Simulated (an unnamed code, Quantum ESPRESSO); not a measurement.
# BaAlSiH (P3m1): Raman and infrared activity, part 2 of 4

Which lines does BaAlSiH (P3m1) show in Raman and infrared spectra?

Quantum ESPRESSO 8.0 development, patched; DFT LDA, scalar-relativistic, plane waves, PseudoDojo norm-conserving pseudopotentials.

So far. Step 2 (A first look): A gap of 0.70 eV opens on this mesh, so the crystal is taken as an insulator; the start stands at -3.5 GPa. Step 4 (Self-consistent run for the response): The cell stands at -0.0063 GPa, close enough for phonons.

## 5. Linear response at Γ

At q = 0 one unit cell holds all displacements; symmetry groups them into irreducible representations that are solved one by one. The response to a field gives ε∞ and the Born charges, which polar modes need. Third-order response adds the Raman tensors.

File ph.in:

```
phonons
&inputph
   prefix = 'x'
   outdir = './tmp'
   fildyn = 'g.dyn'
   tr2_ph = 1.0d-18
   epsil = .true.
   lraman = .true.
   elop = .true.
/
0.000000000 0.000000000 0.000000000
```

Launch:

```bash
$ OMP_NUM_THREADS=1 mpirun -n 8 ph.x -nk 8 -in ph.in > ph.out
```

The log of the run:

```text
[banners, grids, parts of the stress and lines that vanish by symmetry left out]
[banner, memory and clock lines left out]
Program PHONON v.8.0dev

[...]
(   1q-points):
[...]
Exchange-correlation= PW
                           (   1   4   0   0   0   0   0)
[...]
kinetic-energy cut-off    =      62.0000  Ry
     charge density cut-off    =     248.0000  Ry
     convergence threshold     =      1.0E-18
[...]
Exchange-correlation= PW
                           (   1   4   0   0   0   0   0)
[...]
q = (   0.0000000   0.0000000   0.0000000 )
      7 Sym.Ops. (with q -> -q+G )
     G cutoff =  408.8067  (  35273 G-vectors)     FFT grid: ( 45, 45, 48)
     number of k points=    24
[...]
Mode symmetry, C_3v (3m)   point group:
[...]
Dielectric constant
[...]
End of electric fields calculation
          Dielectric constant in cartesian axis
          (      17.300410263       0.000000000       0.000000000 )
          (       0.000000000      17.300410263      -0.000000000 )
          (       0.000000000       0.000000000      14.494994063 )
          Effective charges (d Force / dE) in cartesian axis without acoustic sum rule applied (asr)
           atom    1  Ba    Mean Z*:        1.79099
      Ex  (        1.71933       -0.00000        0.00000 )
      Ey  (        0.00000        1.71933        0.00000 )
      Ez  (        0.00000        0.00000        1.93432 )
           atom    2  Al    Mean Z*:        2.11910
      Ex  (        2.41363        0.00000        0.00000 )
      Ey  (        0.00000        2.41363        0.00000 )
      Ez  (       -0.00000       -0.00000        1.53003 )
           atom    3  Si    Mean Z*:       -2.69581
      Ex  (       -3.04533       -0.00000        0.00000 )
      Ey  (       -0.00000       -3.04533        0.00000 )
      Ez  (        0.00000        0.00000       -1.99677 )
           atom    4  H     Mean Z*:       -1.38050
      Ex  (       -1.31372        0.00000        0.00000 )
      Ey  (        0.00000       -1.31372        0.00000 )
      Ez  (       -0.00000       -0.00000       -1.51406 )
          Effective charges Sum: Mean:       -0.16622
[...]
Effective charges (d Force / dE) in cartesian axis with asr applied:
           atom    1  Ba    Mean Z*:        1.83255
[...]
atom    2  Al    Mean Z*:        2.16065
[...]
atom    3  Si    Mean Z*:       -2.65426
[...]
atom    4  H     Mean Z*:       -1.33894
[...]
Dielectric constant from finite-differences
          (      17.299270320       0.000000000       0.000000000 )
          (       0.000000000      17.299270320       0.000000000 )
          (       0.000000000       0.000000000      14.494538357 )
[...]
(       0.000000000       0.784320484      99.208428059 )
          (       0.784320484       0.000000000       0.000000000 )
          (      99.208428059       0.000000000       0.000000000 )
          (       0.784320484       0.000000000       0.000000000 )
          (       0.000000000      -0.784320484      99.208428059 )
          (       0.000000000      99.208428059       0.000000000 )
          (      99.208428059       0.000000000       0.000000000 )
          (       0.000000000      99.208428059       0.000000000 )
[...]
(      -0.000000000      -0.694561140       0.622858991 )
          (       0.000000000       0.622858991      -0.000000000 )
          (       2.778661921      -0.000000000       0.000000000 )
          (      -0.000000000       2.778661921       0.000000000 )
          (       0.000000000       0.000000000       1.329263959 )
[...]
Representation #   1 mode #   1
[...]
End of self-consistent calculation
     Convergence has been achieved
     Representation #   2 mode #   2
[...]
End of self-consistent calculation
     Convergence has been achieved
     Representation #   3 mode #   3
[...]
End of self-consistent calculation
     Convergence has been achieved
     Representation #   4 mode #   4
[...]
End of self-consistent calculation
     Convergence has been achieved
     Representation #   5 modes #   5   6
[...]
End of self-consistent calculation
     Convergence has been achieved
     Representation #   6 modes #   7   8
[...]
End of self-consistent calculation
     Convergence has been achieved
     Representation #   7 modes #   9  10
[...]
End of self-consistent calculation
     Convergence has been achieved
     Representation #   8 modes #  11  12
[...]
End of self-consistent calculation
     Convergence has been achieved
[...]
Dielectric constant in cartesian axis
          (      17.300410263       0.000000000       0.000000000 )
          (       0.000000000      17.300410263      -0.000000000 )
          (       0.000000000       0.000000000      14.494994063 )
          Effective charges (d Force / dE) in cartesian axis without acoustic sum rule applied (asr)
           atom    1  Ba    Mean Z*:        1.79099
      Ex  (        1.71933       -0.00000        0.00000 )
      Ey  (        0.00000        1.71933        0.00000 )
      Ez  (        0.00000        0.00000        1.93432 )
           atom    2  Al    Mean Z*:        2.11910
      Ex  (        2.41363        0.00000        0.00000 )
      Ey  (        0.00000        2.41363        0.00000 )
      Ez  (       -0.00000       -0.00000        1.53003 )
           atom    3  Si    Mean Z*:       -2.69581
      Ex  (       -3.04533       -0.00000        0.00000 )
      Ey  (       -0.00000       -3.04533        0.00000 )
      Ez  (        0.00000        0.00000       -1.99677 )
           atom    4  H     Mean Z*:       -1.38050
      Ex  (       -1.31372        0.00000        0.00000 )
      Ey  (        0.00000       -1.31372        0.00000 )
      Ez  (       -0.00000       -0.00000       -1.51406 )
          Effective charges Sum: Mean:       -0.16622
[...]
Effective charges (d Force / dE) in cartesian axis with asr applied:
           atom    1  Ba    Mean Z*:        1.83255
[...]
atom    2  Al    Mean Z*:        2.16065
[...]
atom    3  Si    Mean Z*:       -2.65426
[...]
atom    4  H     Mean Z*:       -1.33894
[...]
q = (    0.000000000   0.000000000   0.000000000 )
[...]
freq (    1) =      -0.007089 [THz] =      -0.236469 [cm-1]
     freq (    2) =      -0.007089 [THz] =      -0.236469 [cm-1]
     freq (    3) =       0.010716 [THz] =       0.357432 [cm-1]
     freq (    4) =       4.490201 [THz] =     149.776987 [cm-1]
     freq (    5) =       4.490201 [THz] =     149.776987 [cm-1]
     freq (    6) =       4.823953 [THz] =     160.909754 [cm-1]
     freq (    7) =       6.686951 [THz] =     223.052676 [cm-1]
     freq (    8) =      11.902175 [THz] =     397.013829 [cm-1]
     freq (    9) =      11.902175 [THz] =     397.013829 [cm-1]
     freq (   10) =      26.607285 [THz] =     887.523501 [cm-1]
     freq (   11) =      26.607285 [THz] =     887.523501 [cm-1]
     freq (   12) =      37.428448 [THz] =    1248.478644 [cm-1]
[...]
Mode symmetry, C_3v (3m)   point group:
     freq (   1-   2) =         -0.2  [cm-1]   --> E    L_3        I+R
     freq (   3-   3) =          0.4  [cm-1]   --> A_1  L_1        I+R
     freq (   4-   5) =        149.8  [cm-1]   --> E    L_3        I+R
     freq (   6-   6) =        160.9  [cm-1]   --> A_1  L_1        I+R
     freq (   7-   7) =        223.1  [cm-1]   --> A_1  L_1        I+R
     freq (   8-   9) =        397.0  [cm-1]   --> E    L_3        I+R
     freq (  10-  11) =        887.5  [cm-1]   --> E    L_3        I+R
     freq (  12-  12) =       1248.5  [cm-1]   --> A_1  L_1        I+R
```

Read from the output:

* miss of the charge sum rule: 0.2261 e
* largest acoustic frequency at the zone centre before the sum rule: 0.36 cm⁻¹
* highest optical zone-centre mode (no LO-TO term): 1248 cm⁻¹
* lowest optical zone-centre mode: 149.8 cm⁻¹
* mean high-frequency dielectric constant: 16.37
* largest Born charge in size (third of the trace): 2.696 e

Born charge (rows field, columns displacement), before the sum rule (e), principal values of the symmetric part by kind of site:

```csv
atom,atoms with these values,low,middle,high,mean
Ba1,1,1.72,1.72,1.93,1.79
Al2,1,1.53,2.41,2.41,2.12
Si3,1,-3.05,-3.05,-2.00,-2.70
H4,1,-1.51,-1.31,-1.31,-1.38
```

In full for Al2:

```
2.41 0.00 0.00
0.00 2.41 0.00
0.00 0.00 1.53
```

High-frequency dielectric tensor:

```
17.30  0.00  0.00
 0.00 17.30  0.00
 0.00  0.00 14.49
```

The acoustic modes at Γ come out as far as 0.4 cm⁻¹ from zero, where they should vanish, a small numerical error; the Born charges miss their sum rule by 0.23 e, too much: mesh or cutoff is short for the field response.

## 6. Zone-centre analysis

A rigid shift of the crystal must cost nothing, but grids and finite bases break this; the acoustic sum rule is imposed before the matrix is diagonalised again. With Born charges the intensities follow, and the static dielectric tensor.

File dynmat.in:

```
&input
   fildyn = 'g.dyn'
   asr = 'crystal'
   fileig = 'dynmat.eig'
   lperm = .true.
/
```

Launch:

```bash
$ dynmat.x -in dynmat.in > dynmat.out
```

The log of the run:

```text
[banner, memory and clock lines left out]
Program DYNMAT v.8.0dev

     Reading Dynamical Matrix from file g.dyn
     ...Force constants read
     ...epsilon and Z* read
     ...Raman cross sections read
     Acoustic Sum Rule: || Z*(ASR) - Z*(orig)|| =    1.615507E-01
     Acoustic Sum Rule: ||dyn(ASR) - dyn(orig)||=    1.877190E-06
     A direction for q was not specified:TO-LO splitting will be absent

     Polarizability (A^3 units)
     multiply by 0.163352 for Clausius-Mossotti correction (not under assume_isolated = 'mt')
       102.784447    0.000000    0.000000
         0.000000  102.784447    0.000000
         0.000000   -0.000000   85.094515

     IR activities are in (D/A)^2/amu units
     Raman activities are in A^4/amu units
     multiply Raman by 0.000712 for Clausius-Mossotti correction (not under assume_isolated = 'mt')

# mode   [cm-1]    [THz]      IR          Raman   depol.fact
    1     -0.00   -0.0000    0.0000         0.5959    0.7483
    2      0.00    0.0000    0.0000         0.6917    0.0392
    3      0.00    0.0000    0.0000         0.5958    0.7495
    4    149.78    4.4902    0.5168       429.1185    0.7500
    5    149.78    4.4902    0.5168       429.1185    0.7500
    6    160.91    4.8239    3.8809      2108.8855    0.1376
    7    223.05    6.6870    0.8506      6163.5558    0.0099
    8    397.01   11.9022   13.8054       243.2780    0.7500
    9    397.01   11.9022   13.8054       243.2780    0.7500
   10    887.52   26.6072   34.9387      2532.9094    0.7500
   11    887.52   26.6072   34.9387      2532.9094    0.7500
   12   1248.48   37.4284   52.8396     31873.4183    0.0296

Electronic dielectric permittivity tensor (relative, adimensional)
        17.300410    0.000000    0.000000
         0.000000   17.300410    0.000000
         0.000000   -0.000000   14.494994

 ... with zone-center polar mode contributions
        21.471823    0.000000   -0.000000
         0.000000   21.471823    0.000000
        -0.000000    0.000000   19.902114

 )
[end of the log left out, with the tail of the file of modes that dynmat.x writes under the same name]
```

Read from the output:

| Property | Result |
| --- | --- |
| mean static dielectric constant | 20.95 |

Unit eigenvectors of the mass-weighted matrix after the sum rule; no LO-TO term. Modes at Γ, with each element's share of the kinetic energy:

```
mode  frequency (cm⁻¹)  symmetry  Ba %  Al %  Si %  H %
   1               0.0  acoustic    71    14    15    1
   2               0.0  acoustic    71    14    15    1
   3               0.0  acoustic    71    14    15    1
   4             149.8         E    29    35    37    0
   5             149.8         E    29    35    37    0
   6             160.9        A1    25     7    68    0
   7             223.0        A1     4    76    18    2
   8             397.0         E     0    51    49    0
   9             397.0         E     0    51    49    0
  10             887.5         E     0     0     0   99
  11             887.5         E     0     0     0   99
  12            1248.5        A1     0     3     0   97
```

Displacements in mode 4 (149.8 cm⁻¹), the largest set to 1:
```
Ba1 -0.40 -0.03  0.00
Al2  1.00  0.07  0.00
Si3  1.00  0.07  0.00
H4   0.06  0.00  0.00
```

Displacements in mode 6 (160.9 cm⁻¹), the largest set to 1:
```
Ba1  0.00  0.00 -0.27
Al2  0.00  0.00  0.34
Si3  0.00  0.00  1.00
H4   0.00  0.00  0.43
```

Degenerate modes summed, no LO-TO term. Infrared lines, with heights relative to the strongest:

```
position (cm⁻¹)  lines merged  label  IR intensity, relative
            150             2      E                     1.5
            161             1     A1                     5.6
            223             1     A1                     1.2
            397             2      E                      40
            888             2      E                     100
           1248             1     A1                      76
```

Degenerate modes summed. Raman lines, with heights relative to the strongest:

```
position (cm⁻¹)  lines merged  label  Raman activity, relative
            150             2      E                       2.7
            161             1     A1                       6.6
            223             1     A1                        19
            397             2      E                       1.5
            888             2      E                        16
           1248             1     A1                       100
```

Static dielectric tensor (ions relaxed, fixed cell):

```
21.47  0.00  0.00
 0.00 21.47  0.00
 0.00  0.00 19.90
```

The rule moves no optical mode by more than 0.1 cm⁻¹.

## 7. Sum rules set otherwise: a sum rule for molecules or wires on a crystal

This rule also removes rotations, which suits wires and not a crystal; it is tried to see the harm.

File dynmat.in:

```
&input
   fildyn = 'g.dyn'
   asr = 'one-dim'
   fileig = 'dynmat.eig'
   lperm = .true.
/
```

Launch:

```bash
$ dynmat.x -in dynmat.in > dynmat.out
```

The log of the run:

```text
[banner, memory and clock lines left out]
Program DYNMAT v.8.0dev

     Reading Dynamical Matrix from file g.dyn
     ...Force constants read
     ...epsilon and Z* read
     ...Raman cross sections read
asr rotation axis in 1D system=    3
     Acoustic Sum Rule: || Z*(ASR) - Z*(orig)|| =    1.615507E-01
     Acoustic Sum Rule: ||dyn(ASR) - dyn(orig)||=    2.558581E-01
     Message from routine dynmat:
     WARNING: the charges keep any dipole. Ignore the strengths of the modes set to zero; with q typed a rigid rotation may get a frequency
     A direction for q was not specified:TO-LO splitting will be absent

     Polarizability (A^3 units)
     multiply by 0.163352 for Clausius-Mossotti correction (not under assume_isolated = 'mt')
       102.784447    0.000000    0.000000
         0.000000  102.784447    0.000000
         0.000000   -0.000000   85.094515

     IR activities are in (D/A)^2/amu units
     Raman activities are in A^4/amu units
     multiply Raman by 0.000712 for Clausius-Mossotti correction (not under assume_isolated = 'mt')

# mode   [cm-1]    [THz]      IR          Raman   depol.fact
    1     -0.00   -0.0000    0.0029         1.1777    0.2534
    2     -0.00   -0.0000    1.0620       153.9084    0.7499
    3      0.00    0.0000    0.0027         1.3151    0.7500
    4      0.00    0.0000    2.4966       315.8267    0.7500
    5    151.59    4.5447    0.8707       466.4048    0.7500
    6    160.91    4.8239    3.8809      2108.8855    0.1376
    7    223.05    6.6870    0.8506      6163.5558    0.0099
    8    251.67    7.5450    4.4386        62.5879    0.7500
    9    397.08   11.9043   13.7387       242.8012    0.7500
   10    855.49   25.6470   36.6324      2520.4013    0.7500
   11    912.89   27.3677   39.2771      2648.0722    0.7500
   12   1248.48   37.4284   52.8396     31873.4183    0.0296

Electronic dielectric permittivity tensor (relative, adimensional)
        17.300410    0.000000    0.000000
         0.000000   17.300410    0.000000
         0.000000   -0.000000   14.494994

 ... with zone-center polar mode contributions
        21.129958    0.309848   -0.000000
         0.309848   21.337963   -0.000000
        -0.000000   -0.000000   19.902114

[end of the log left out, with the tail of the file of modes that dynmat.x writes under the same name]
```

The run ended normally, but on settings that are not sound.

The fault: a sum rule for molecules or wires on a crystal; 1 optical mode is projected out to zero frequency, as if it were a rotation.

For a crystal the rule has to be 'simple' or 'crystal'.

Zone-centre frequencies as printed; negative means imaginary. Modes:

| mode | frequency (cm⁻¹) |
| --- | --- |
| 1 | 0 |
| 2 | 0 |
| 3 | 0 |
| 4 | 0 |
| 5 | 151.6 |
| 6 | 160.9 |
| 7 | 223.1 |
| 8 | 251.7 |
| 9 | 397.1 |
| 10 | 855.5 |
| 11 | 912.9 |
| 12 | 1248 |

## 8. The LO-TO splitting (1 0 0)

A longitudinal polar mode sets up a macroscopic field that stiffens it; the term hangs on the direction from which q goes to zero.

File dynmat.in:

```
&input
   fildyn = 'g.dyn'
   asr = 'crystal'
   fileig = 'dynmat.eig'
   q(1) = 1.0
   q(2) = 0.0
   q(3) = 0.0
/
```

Launch:

```bash
$ dynmat.x -in dynmat.in > dynmat.out
```

The log of the run:

```text
[banner, memory and clock lines left out]
Program DYNMAT v.8.0dev

     Reading Dynamical Matrix from file g.dyn
     ...Force constants read
     ...epsilon and Z* read
     ...Raman cross sections read
     Acoustic Sum Rule: || Z*(ASR) - Z*(orig)|| =    1.615507E-01
     Acoustic Sum Rule: ||dyn(ASR) - dyn(orig)||=    1.877190E-06

     Polarizability (A^3 units)
     multiply by 0.163352 for Clausius-Mossotti correction (not under assume_isolated = 'mt')
       102.784447    0.000000    0.000000
         0.000000  102.784447    0.000000
         0.000000   -0.000000   85.094515

     IR activities are in (D/A)^2/amu units
     Raman activities are in A^4/amu units
     multiply Raman by 0.000712 for Clausius-Mossotti correction (not under assume_isolated = 'mt')

# mode   [cm-1]    [THz]      IR          Raman   depol.fact
    1     -0.00   -0.0000    0.0000         0.6867    0.0588
    2     -0.00   -0.0000    0.0000         0.6010    0.6785
    3      0.00    0.0000    0.0000         0.5958    0.7499
    4    149.78    4.4902    0.5168       429.1185    0.7500
    5    151.94    4.5551    0.3409       399.8255    0.7500
    6    160.91    4.8239    3.8809      2108.8855    0.1376
    7    223.05    6.6870    0.8506      6163.5558    0.0099
    8    397.01   11.9022   13.8054       243.2780    0.7500
    9    421.23   12.6282   11.7127       181.4941    0.7500
   10    887.52   26.6072   34.9387      2532.9094    0.7500
   11    918.62   27.5396   37.2072      2623.9862    0.7500
   12   1248.48   37.4284   52.8396     31873.4183    0.0296

[end of the log left out, with the tail of the file of modes that dynmat.x writes under the same name]
```

Read from the output:

```
highest mode moved by the LO-TO term : 918.6 cm⁻¹
```

Zone-centre frequencies as printed; negative means imaginary. Modes:

```csv
mode,frequency (cm⁻¹)
1,0
2,0
3,0
4,149.8
5,151.9
6,160.9
7,223.1
8,397
9,421.2
10,887.5
11,918.6
12,1248
```

The field moves 3 modes; the highest of them now lies at 919 cm⁻¹, where the highest that moved away lay at 888.

[end of part 2 of 4]

[Host names and launcher messages were left out of these logs when they were recorded.]

[Logs are printed without paths, hosts, clocks, repeated set-up lines and the standing remarks that a program may print on its own settings, such as how far it seeks lower states.]

[Hosts, paths, dates, database ids (printed as entryN), source tags and the programs' standing remarks are cut or masked in the printed files.]
